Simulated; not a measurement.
Consider WO2 (2H monolayer).

The cell holds 3 atoms: 1 W and 2 O. Its edges and angles: a = 2.808 Å, b = 2.808 Å, c = 28.100 Å, α = 90.0°, β = 90.0°, γ = 120.0°. Vacuum lies along c.

```
W O
1.0
     2.80798    0.00000    0.00000
    -1.40399    2.43179    0.00000
     0.00000    0.00000   28.10000
W O
1 2
Direct
  0.33333 0.66667 0.50000
  0.66667 0.33333 0.54369
  0.66667 0.33333 0.45631
```

The structure was relaxed with PBEsol. The runs that relaxed it are not among those shown. Spin-orbit coupling is left out unless a run names it.

Gaps computed with an electronic-structure code without a self-energy: PBEsol 1.43 eV, PBEsol+SOC 1.42 eV and PBE0 2.76 eV.

Q: What gap should G0W0 on PBEsol give (6×6×1 mesh, 372 empty bands, screening to 90 eV, PAW set soft_1 files)?

About 2.54 eV: on its mesh the run moves the gap from 1.43 eV by +1.10 eV. Among the scalar-relativistic levels given, PBE0 is nearest (+0.22 eV). Bands and cutoff are finite, so the gap is not at the basis limit. The miss can reach some tenths of an eV and take either sign; the mesh is an error of its own. The mesh in the plane is coarse for a sheet; gap and any exciton binding can still move on denser ones. The many-body steps are scalar-relativistic: spin-orbit coupling is not in them.

Wall times in the study that this comes from, which may hold more runs than are used here (WO2, 3 atoms, cutoff 420 eV), all on 4 threads of Arm Neoverse N1, shared host:

| run | level | k-mesh | empty bands | screening cutoff | frequencies | wall time |
| --- | --- | --- | --- | --- | --- | --- |
| SCF and bands | PBEsol | 9×9×1 | – | – | – | 5.5 s |
| G0W0 | PBEsol | 6×6×1 | 372 | 90 eV | contour deformation | 3.5 min |
| SCF and bands | PBEsol, spin-orbit | 9×9×1 | – | – | – | 30 s |
| SCF and bands | PBE0 | 6×6×1 | – | – | – | 40 s |

[Paths, hosts, dates, memory and timing lines, banners, echoed tables and standing remarks are left out of the program output.]

[Logs are printed without paths, hosts, clocks, repeated set-up lines and the standing remarks that a program may print on its own settings, such as how far it seeks lower states.]

[Runs of the session that timed out or met a known fault of the program may be left out.]

[Cells called generated may have been cut or substituted from an entry of the Crystallography Open Database or the Materials Project.]

[Hosts, paths, dates, database ids (printed as entryN), source tags and the programs' standing remarks are cut or masked in the printed files.]
